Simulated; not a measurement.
# What other settings do to the phonons of ZrC (model cell, started as wurtzite)

Wanted: the effect of changed and faulty phonon settings on ZrC (model cell, started as wurtzite).

Program: an electronic-structure code. Level of theory: DFT PBEsol, scalar-relativistic, plane waves, PAW. Results are calculated unless marked as measured.

The structure was built from a prototype and need not be the compound's stable phase.

### Step 1. The structure

The structure is hexagonal, space group P6_3mc (No. 186). The conventional cell has a = 3.858 Å, b = 3.858 Å, c = 4.672 Å, α = 90.00°, β = 90.00°, γ = 120.00°. Zr has 5 C at 2.23 to 2.36 Å nearest. Nearest to C lie 5 Zr at 2.23 to 2.36 Å. Farther neighbours are not listed.

### Step 2. Phonons on a q mesh

The cell comes from relaxations at this level that are not shown. Stability and thermal properties need the whole zone. Linear response on a 2×2×2 q mesh gives force constants as far as a supercell of that size would.

input.yaml

```yaml
crystal:
  lattice:
    - [3.857624665, 3.2678e-06, 0.0]
    - [-1.9288151625, 3.3407993242, 0.0]
    - [0.0, 0.0, 4.6717572758]
  atoms:
    - { symbol: Zr, position: [0.3333333333, 0.6666666667, -0.0600208747] }
    - { symbol: Zr, position: [0.6666666667, 0.3333333333, 0.4399791253] }
    - { symbol: C, position: [0.3333333333, 0.6666666667, 0.4350208747] }
    - { symbol: C, position: [0.6666666667, 0.3333333333, 0.9350208747] }
kpoints:
  mp_grid: { grid: [12, 12, 8] }
hamiltonian:
  xc: pbesol
scf:
  occupations: { method: methfessel_paxton, width: 0.15 }
output:
  eigenvalues: true
phonons:
  method: dfpt
  qmesh: [2, 2, 2]
  temperatures: { t_max: 1000, t_step: 50 }
  qpath:
    path:
      - [[0.0, 0.0, 0.0], [0.5, 0.0, 0.0], [0.33333333, 0.33333333, 0.0], [0.0, 0.0, 0.0], [0.0, 0.0, 0.5], [0.5, 0.0, 0.5], [0.33333333, 0.33333333, 0.5], [0.0, 0.0, 0.5]]
      - [[0.5, 0.0, 0.5], [0.5, 0.0, 0.0]]
      - [[0.33333333, 0.33333333, 0.5], [0.33333333, 0.33333333, 0.0]]
    npoints: 10
```

Run with:

```sh
dft run input.yaml --threads 4 --pin off --max-ram 7168MiB --backend cpu --events-out ev --progress --plain --runs-dir out
```

Numbers of over 12 decimals in the logs are rounded to 6 here.

What it wrote:

```text
Warning: phonons: the dynamical matrix that this run interpolates holds no multipole term above the dipole-dipole one, and a site of this crystal is no centre of inversion, so its interpolated transverse optical and acoustic branches and sound speeds can stay off near Gamma, and the density of states and the thermodynamics with them. What a run solves at a wave vector of phonons.qpoints, Gamma apart, where the deck admits one, is free of this, and under fd what a larger phonons.supercell samples
Engine: dft, x86_64-unknown-linux-gnu
Pseudopotentials: kind: paw
Pseudopotential: Zr, paw, valence charge 12, recommended cutoff 420 eV (normal), Zr.paw
Pseudopotential: C, paw, valence charge 4, recommended cutoff 420 eV (normal), C.paw
Functional definition: PBEsol
  exchange = pbesol_x
  correlation = pbesol_c
Crystal: 4 atoms, lattice volume = 60.208 Å³
Basis set: ecut = 420 eV, 1155 PW (Γ), exchange–correlation on 54×54×64 points (8 copies of the dense FFT grid, shifted against one another)
Bands: 20, of which v1, the nominal top of the filled ones, is band 16 counted from 1 (15 counted from 0)
Symmetry: 12 space group operations
k-points: 95 of 1152 (time reversal used)
Non-local potential: Zr, projectors of the file, l = 0: 3, l = 1: 2, l = 2: 2, l = 3: 2
Non-local potential: C, projectors of the file, l = 0: 2, l = 1: 2, l = 2: 1
PAW form: soft (Blöchl's): semilocal exchange-correlation on the pseudo side does not see the compensation charge
PAW frozen core: Zr, regenerated for the run's functional, and the local potential with it (the file was generated under x = pbe(κ = 0.804, μ = 0.219515), c = pbe(β = 0.066725))
PAW frozen core: C, regenerated for the run's functional, and the local potential with it (the file was generated under x = pbe(κ = 0.804, μ = 0.219515), c = pbe(β = 0.066725))
PAW one-centre angular grid: Zr, 590 points (default); XC on 64 Gauss nodes
PAW one-centre angular grid: C, 110 points (default); XC on 64 Gauss nodes
Initial density: superposition of atomic densities (neutral atoms: chi_scale 0, normalization atom), corrected by the library's trained network
Initial wavefunctions: pseudopotential atomic-orbital guess
Functional: x = pbesol(κ = 0.804, μ = 0.123457), c = pbesol(β = 0.046)
SCF iter   1: F=—  HF=-8753.103051 eV  |F-HF|=—  |Δ(HF+E_count)|=         —  Δρ=1.18e-2  dr2=1.11e-1  ethr=1.77e-3  ⟨swp⟩=4.3  Hψ=7914  notcnv=0
preconditioner: auto → Kerker (q_TF=auto, 2.456 Å⁻¹)  [metal: Δε(μ)=0.091 eV  Ē_g=6.691 eV  σ=0.150 eV  W_gap=0.46  n_scr=20 (ndim 8)  ℏωp=19.1 eV  f_vac=0.000  D(μ)=0.55/eV (n_scr^D=0)]
SCF iter   2: F=—  HF=-8753.078318 eV  |F-HF|=—  |Δ(HF+E_count)|=   2.47e-2  S|Δr|=    0.00e0  Δρ=2.97e-3  dr2=4.67e-3  ethr=3.45e-4  ⟨swp⟩=1.8  Hψ=2958  notcnv=0
SCF iter   3: F=—  HF=-8753.077417 eV  |F-HF|=—  |Δ(HF+E_count)|=   9.01e-4  S|Δr|=    0.00e0  Δρ=1.40e-3  dr2=9.90e-4  ethr=1.46e-5  ⟨swp⟩=2.1  Hψ=2631  notcnv=0
SCF iter   4: F=—  HF=-8753.077229 eV  |F-HF|=—  |Δ(HF+E_count)|=   1.88e-4  S|Δr|=    0.00e0  Δρ=2.05e-4  dr2=2.19e-5  ethr=3.10e-6  ⟨swp⟩=2.9  Hψ=3534  notcnv=0
SCF iter   5: F=—  HF=-8753.077233 eV  |F-HF|=—  |Δ(HF+E_count)|=   4.34e-6  S|Δr|=    0.00e0  Δρ=5.38e-5  dr2=2.54e-6  ethr=6.85e-8  ⟨swp⟩=2.1  Hψ=2516  notcnv=0
SCF iter   6: F=—  HF=-8753.077232 eV  |F-HF|=—  |Δ(HF+E_count)|=   1.08e-6  S|Δr|=    0.00e0  Δρ=1.52e-5  dr2=1.86e-7  ethr=7.95e-9  ⟨swp⟩=2.0  Hψ=2641  notcnv=0
SCF iter   7: F=—  HF=-8753.077232 eV  |F-HF|=—  |Δ(HF+E_count)|=  3.46e-10  S|Δr|=    0.00e0  Δρ=2.49e-6  dr2=4.84e-9  ethr=5.83e-10  ⟨swp⟩=2.0  Hψ=2566  notcnv=0
SCF iter   8: F=—  HF=-8753.077232 eV  |F-HF|=—  |Δ(HF+E_count)|=  2.27e-10  S|Δr|=    0.00e0  Δρ=5.61e-7  dr2=1.96e-10  ethr=1.51e-11  ⟨swp⟩=2.5  Hψ=2800  notcnv=0
SCF iter   9: F=-8753.077232 eV  HF=-8753.077232 eV  |F-HF|=7.28e-12  |Δ(HF+E_count)|=  1.11e-10  S|Δr|=    0.00e0  Δρ=9.86e-8  dr2=4.42e-12  ethr=1.00e-12  ⟨swp⟩=4.2  Hψ=9064  notcnv=0
SCF 1 converged in 9 iterations: F = -8753.077232 eV  dr2 = 4.42e-12
  greatest PAW one-centre occupation: 0.996 electrons in one spin orbital (limit 2), on the Zr atom at site 1 (counted from 0), in its partial waves of l = 0
Initial density: read from a saved state, or passed on in memory by an earlier SCF of this step, an earlier step, the calling program or the single point that the run made first
iter 1 solved again at ethr=5.94e-8 eV; its pass at ethr=3.10e-3 eV (dr2=1.90e-5 eV) is discarded
SCF iter   1: F=—  HF=-8753.077232 eV  |F-HF|=—  |Δ(HF+E_count)|=         —  Δρ=5.87e-7  dr2=2.01e-10  ethr=5.94e-8  ⟨swp⟩=3.1  Hψ=13638  notcnv=0
eigensolver tolerance schedule: the retry pair's looser diagonalisation over-reported the residual by 94562.72 of it (diagonalisation noise at an unbounded share of the residual, at the tolerance the schedule requests for it); recorded, not acted on — ethr = c·dr2/N_el stays at c = 1.0e-1
preconditioner: auto → Kerker (q_TF=auto, 2.456 Å⁻¹)  [metal: Δε(μ)=0.084 eV  Ē_g=6.762 eV  σ=0.150 eV  W_gap=0.45  n_scr=20 (ndim 8)  ℏωp=19.1 eV  f_vac=0.000  D(μ)=0.51/eV (n_scr^D=0)]
SCF iter   2: F=—  HF=-8753.077232 eV  |F-HF|=—  |Δ(HF+E_count)|=   2.26e-8  S|Δr|=    0.00e0  Δρ=4.92e-7  dr2=1.79e-10  ethr=1.00e-12  ⟨swp⟩=3.4  Hψ=4249  notcnv=0
SCF iter   3: F=—  HF=-8753.077232 eV  |F-HF|=—  |Δ(HF+E_count)|=  2.73e-11  S|Δr|=    0.00e0  Δρ=2.62e-7  dr2=4.85e-11  ethr=1.00e-12  ⟨swp⟩=1.0  Hψ=1900  notcnv=0
SCF iter   4: F=-8753.077232 eV  HF=-8753.077232 eV  |F-HF|=3.64e-12  |Δ(HF+E_count)|=  5.46e-12  S|Δr|=    0.00e0  Δρ=4.26e-8  dr2=1.26e-12  ethr=1.00e-12  ⟨swp⟩=1.9  Hψ=4426  notcnv=0
SCF 2 converged in 4 iterations: F = -8753.077232 eV  dr2 = 1.26e-12
phonons: the bands overlap, so this run is a metal and interpolates without the dipole-dipole term. If the crystal is really an insulator or semiconductor, its LO-TO splitting is missing
NSCF: frozen V_eff on 95 k-points
NSCF: frozen V_eff on 580 k-points
DFPT response loops at q = (0, 0, 0) (fractional): preconditioner auto → Kerker (q_TF=auto, 2.456 Å⁻¹) (partly filled bands, converged f_vac=0.000); β = 1.00, the filter's whole step (`scf.mixing.beta` (0.50) is not read by the response loops under this deck's `scf.mixing.preconditioner`; to damp them name `kerker` or `kerker_dos`, under which they read `scf.mixing.beta`, and type it under 1.00, their step now; both keys bind the ground state too); Broyden in place of MSR1
NSCF: frozen V_eff on 1160 k-points
DFPT response loops at q = (0, 0, -0.5) (fractional): mixed as the last ones told, above
NSCF: frozen V_eff on 1160 k-points
DFPT response loops at q = (0, -0.5, 0) (fractional): mixed as the last ones told, above
NSCF: frozen V_eff on 1160 k-points
DFPT response loops at q = (0, -0.5, -0.5) (fractional): mixed as the last ones told, above
SCF converged after 9 iterations
Stability not checked: this state was not tested for a lower state beside it, because cold or Methfessel-Paxton smearing, or corrected tetrahedra, fill the levels in a way that the test cannot read (fill_not_monotonic; see scf.lower_state_search)
Free energy (F): -8753.077232 eV
Harris-Foulkes:  -8753.077232 eV  (|F-HF|=7.28e-12)
Internal energy: -8753.076563 eV  (E = F + TS)
E sigma→0 (E₀):  -8753.077065 eV
Entropy (-TS):   -0.000670 eV (-0.167 meV/atom)
Fermi energy:    12.013157 eV
--- Per-component energies (eV) ---
  E_band       = -179.522760
  E_kinetic    = 844.569402
  E_local      = -1534.469772  (includes V_loc(G=0)·N_el)
  E_nonlocal   = 213.662809
  E_hartree    = 486.416355
  E_xc         = -418.393946
  E_vxc        = -502.035662  (∫ρ·V_xc dr)
  E_paw        = -5988.865648  (= ΣΔE_a)
  E_vpaw       = -174.082308  (= ΣTr[D̂ρ^β])
  E_aug_tail   = 0.000056  (compensation charges beyond the density's cutoff)
  E_ewald      = -2356.369460
  E_core_change = 0.373642  (= ΣΔE_core)
  E_smearing   = -0.000670  (= −TS)
  E_closure    = 0.000000  (closes the sum)
  Σ components = -8753.077232   (vs F -8753.077232, Δ=0.00e0)
--- Band table (eV; the first three rows and the last of 95) ---
  k-point 0: bands = [... 12 lower, 9.6528, 9.6528, 10.7029, 13.1329, 13.1329, 13.3158, 14.3745, 16.3654]
  k-point 1: bands = [... 12 lower, 9.5789, 9.5789, 10.4061, 12.3261, 13.3959, 13.3959, 14.7498, 16.4780]
  k-point 2: bands = [... 12 lower, 9.4009, 9.4009, 9.7565, 10.9236, 14.0880, 14.0880, 15.1547, 16.6713]
  k-point 94: bands = [... 12 lower, 10.1281, 10.1281, 10.3095, 10.3095, 13.3330, 13.3330, 16.0859, 16.0859]
--- Phonons (Γ-DFPT): 4 representative perturbations + reference (Σ response iterations 12) ---
  ASR residual: 3.761e-5 → 0.000e0 eV/Å²; symmetrization residual: 1.010e-6 eV/Å²
  ASR residual per site (eV/Å²): 2.56e-5 2.56e-5 3.76e-5 3.76e-5
  Γ frequencies (cm⁻¹): 0.00 0.00 0.00 190.23 223.40 223.40 280.69 482.30 534.47 534.47 558.19 558.19
--- Phonons (arbitrary-q DFPT): 4 irreducible q on the 2×2×2 mesh ---
  q = [0.0000, 0.0000, 0.0000] (star 1, of the zone-centre solve; hermiticity 1.27e-7, symmetrization 1.78e-8): -0.00 0.00 0.00 190.23 223.40 223.40 280.69 482.30 534.47 534.47 558.19 558.19
  q = [0.0000, 0.0000, -0.5000] (star 1, 4 solved perturbations in 1422 linear systems a pass and spin channel, the states on 580 of 1152 k-point pairs; hermiticity 1.04e-5, symmetrization 1.69e-5): 152.42 152.42 152.42 152.42 231.61 231.61 548.10 548.10 548.10 548.10 556.53 556.53
  q = [0.0000, -0.5000, 0.0000] (star 3, 6 solved perturbations in 2960 linear systems a pass and spin channel, the states on 580 of 1152 k-point pairs; hermiticity 1.26e-7, symmetrization 3.61e-8): 69.61 177.88 234.91 241.58 248.99 258.92 429.90 455.89 496.23 531.25 605.42 626.02
  q = [0.0000, -0.5000, -0.5000] (star 3, 6 solved perturbations in 2960 linear systems a pass and spin channel, the states on 580 of 1152 k-point pairs; hermiticity 2.07e-5, symmetrization 9.69e-6): 178.68 178.68 182.55 182.55 307.12 307.12 500.83 500.83 526.00 526.00 649.65 649.65
  sum rule: each row above includes the acoustic sum rule's correction from the zone centre's row sums; it moved no ω² by more than (0.92 cm⁻¹)²
  mesh force constants: q→R imaginary residual 3.93e-18; ASR residual 3.761e-5 → 0.000e0 eV/Å²; symmetrization residual 2.132e-14 eV/Å²
  interpolated dispersion: 93 rows × 12 modes
  density of states and harmonic sums: on the 18×18×14 q-mesh, interpolated from the force constants of a 2×2×2 supercell (no non-analytic term)
  largest difference from the sums on the solved wave vectors: F 5.95e-2 eV, S 9.17e-5 and C_V 3.22e-5 eV/K
  zero-point energy: 0.275206 eV/cell   skipped modes (ω ≤ 0): 3   left out of the sums: 5.51e-5 of the cell's modes: C_V's classical limit lies that fraction below 3 k_B per atom; for a crystal, a wire or a layer, F and S can be off by more, and a phonons.interpolated_qmesh denser along its periods is the remedy for the sampling
```

Elapsed: 6.8 min, on 4 threads of Intel Xeon 6975P-C (Granite Rapids), shared host; peak memory 2 GiB.

Numbers from this step:

| Item | Value |
| --- | --- |
| volume per atom | 15.05 Å³ |
| gap on the k-mesh | 0 eV |
| sum-rule residual before enforcement | 3.76e-5 eV/Å² |
| lowest frequency on the path | 0 cm⁻¹ |
| point group | 6mm |
| highest frequency on the path or at a solved wavevector | 650 cm⁻¹ |
| mean frequency | 370 cm⁻¹ |
| Debye temperature (second moment) | 763 K |
| logarithmic mean frequency | 318.8 cm⁻¹ |
| highest optical mode at the zone centre (no LO-TO term) | 558.2 cm⁻¹ |
| lowest optical zone-centre mode | 190.2 cm⁻¹ |
| lowest mode on the q mesh (acoustic modes at Γ apart) | 69.61 cm⁻¹ |
| zero-point energy per atom | 68.8 meV |
| heat capacity at 300 K | 18.84 J/(mol atoms K) |
| vibrational entropy at 300 K | 17.85 J/(mol atoms K) |

Frequencies (cm⁻¹) solved at each irreducible wavevector; negative means imaginary. Frequencies by wavevector, by row:

```csv
q in reciprocal lattice units,star,mode 1,mode 2,mode 3,mode 4,mode 10,mode 11,mode 12
0 0 0,1,0,0,0,190.2,534.5,558.2,558.2
0 0 -0.5,1,152.4,152.4,152.4,152.4,548.1,556.5,556.5
0 -0.5 0,3,69.6,177.9,234.9,241.6,531.2,605.4,626
0 -0.5 -0.5,3,178.7,178.7,182.6,182.6,526,649.6,649.6
```

Symmetry leaves 4 wavevectors to solve. The lowest mode among them, the acoustic zeros apart, lies at q = (0, -0.5, 0) and is real, 69.6 cm⁻¹.

### Step 3. Test: listed wavevectors

The change under test: listed wavevectors. Wavevectors can be solved one by one, with no interpolation.

input.yaml, the sections that differ from step 2:

```yaml
phonons:
  method: dfpt
  qpoints: [[0.5, 0, 0], [0.5, 0.5, 0], [0.25, 0, 0]]
# crystal, kpoints, hamiltonian, scf, output: as in step 2
```

What it wrote:

```text
[...]
Crystal: 4 atoms, lattice volume = 60.208 Å³
Basis set: ecut = 420 eV, 1155 PW (Γ), exchange–correlation on 54×54×64 points (8 copies of the dense FFT grid, shifted against one another)
Bands: 20, of which v1, the nominal top of the filled ones, is band 16 counted from 1 (15 counted from 0)
Symmetry: 12 space group operations
k-points: 95 of 1152 (time reversal used)
[...]
SCF iter   1: F=—  HF=-8753.103051 eV  |F-HF|=—  |Δ(HF+E_count)|=         —  Δρ=1.18e-2  dr2=1.11e-1  ethr=1.77e-3  ⟨swp⟩=4.3  Hψ=7914  notcnv=0
[...]
SCF iter   9: F=-8753.077232 eV  HF=-8753.077232 eV  |F-HF|=7.28e-12  |Δ(HF+E_count)|=  1.11e-10  S|Δr|=    0.00e0  Δρ=9.86e-8  dr2=4.42e-12  ethr=1.00e-12  ⟨swp⟩=4.2  Hψ=9064  notcnv=0
SCF 1 converged in 9 iterations: F = -8753.077232 eV  dr2 = 4.42e-12
[...]
NSCF: frozen V_eff on 95 k-points
[...]
SCF converged after 9 iterations
[...]
Free energy (F): -8753.077232 eV
[...]
Internal energy: -8753.076563 eV  (E = F + TS)
E sigma→0 (E₀):  -8753.077065 eV
Entropy (-TS):   -0.000670 eV (-0.167 meV/atom)
Fermi energy:    12.013157 eV
[...]
--- Band table (eV; the first three rows and the last of 95) ---
  k-point 0: bands = [... 12 lower, 9.6528, 9.6528, 10.7029, 13.1329, 13.1329, 13.3158, 14.3745, 16.3654]
  k-point 1: bands = [... 12 lower, 9.5789, 9.5789, 10.4061, 12.3261, 13.3959, 13.3959, 14.7498, 16.4780]
  k-point 2: bands = [... 12 lower, 9.4009, 9.4009, 9.7565, 10.9236, 14.0880, 14.0880, 15.1547, 16.6713]
  k-point 94: bands = [... 12 lower, 10.1281, 10.1281, 10.3095, 10.3095, 13.3330, 13.3330, 16.0859, 16.0859]
[...]
ASR residual: 3.761e-5 → 0.000e0 eV/Å²; symmetrization residual: 1.010e-6 eV/Å²
  ASR residual per site (eV/Å²): 2.56e-5 2.56e-5 3.76e-5 3.76e-5
[...]
non-analytic LO–TO correction: not included (Born effective charges unavailable; polar crystals: no LO–TO splitting at Γ)
--- Phonons (arbitrary-q DFPT): 3 explicit q-points ---
  q = [0.5, 0, 0] (4 solved perturbations in 1800 linear systems a pass and spin channel, the states on 580 of 1152 k-point pairs; hermiticity 5.65e-8, symmetrization 3.73e-12): 69.61 177.88 234.91 241.58 248.99 258.92 429.90 455.89 496.23 531.25 605.42 626.02
[...]
```

Run time: 7.4 min. Hardware: 4 threads; peak memory 3.4 GiB.

Frequencies (cm⁻¹) solved at each listed wavevector; negative means imaginary. Points related by symmetry give equal rows. Frequencies by wavevector, by row:

```
q in reciprocal lattice units  mode 1  mode 2  mode 3  mode 4  mode 10  mode 11  mode 12
                      0.5 0 0    69.6   177.9   234.9   241.6    531.2    605.4      626
                    0.5 0.5 0    69.6   177.9   234.9   241.6    531.2    605.4      626
                     0.25 0 0    43.4   109.4   149.4   234.4      541    580.1    616.9
```

Patterns of degenerate modes are one choice out of their space. Modes at Γ, with each element's share of the kinetic energy:

```
mode  frequency (cm⁻¹)  symmetry  Zr %  C %
   1               0.0  acoustic    88   12
   2               0.0  acoustic    88   12
   3               0.0  acoustic    88   12
   4             190.2        A1    12   88
   5             223.4        E2    96    4
   6             223.4        E2    96    4
   7             280.7        B1    99    1
   8             482.3        B1     1   99
   9             534.5        E2     4   96
  10             534.5        E2     4   96
  11             558.2        E1    12   88
  12             558.2        E1    12   88
```

Displacements in mode 4 (190.2 cm⁻¹), the largest set to 1:
```
Zr1  0.00  0.00 -0.13
Zr2  0.00  0.00 -0.13
C3   0.00  0.00  1.00
C4   0.00  0.00  1.00
```

Displacements in mode 8 (482.3 cm⁻¹), the largest set to 1:
```
Zr1  0.00  0.00  0.03
Zr2  0.00  0.00 -0.03
C3   0.00  0.00  1.00
C4   0.00  0.00 -1.00
```

Solved one by one, the lowest modes are 69.6 cm⁻¹ at q = (0.5, 0, 0), 69.6 cm⁻¹ at q = (0.5, 0.5, 0) and 43.4 cm⁻¹ at q = (0.25, 0, 0).

(Continued in part 2 of 2.)

[Logs are printed without paths, hosts, clocks, repeated set-up lines and the standing remarks that a program may print on its own settings, such as how far it seeks lower states.]

[Hosts, paths, dates, database ids (printed as entryN), source tags and the programs' standing remarks are cut or masked in the printed files.]
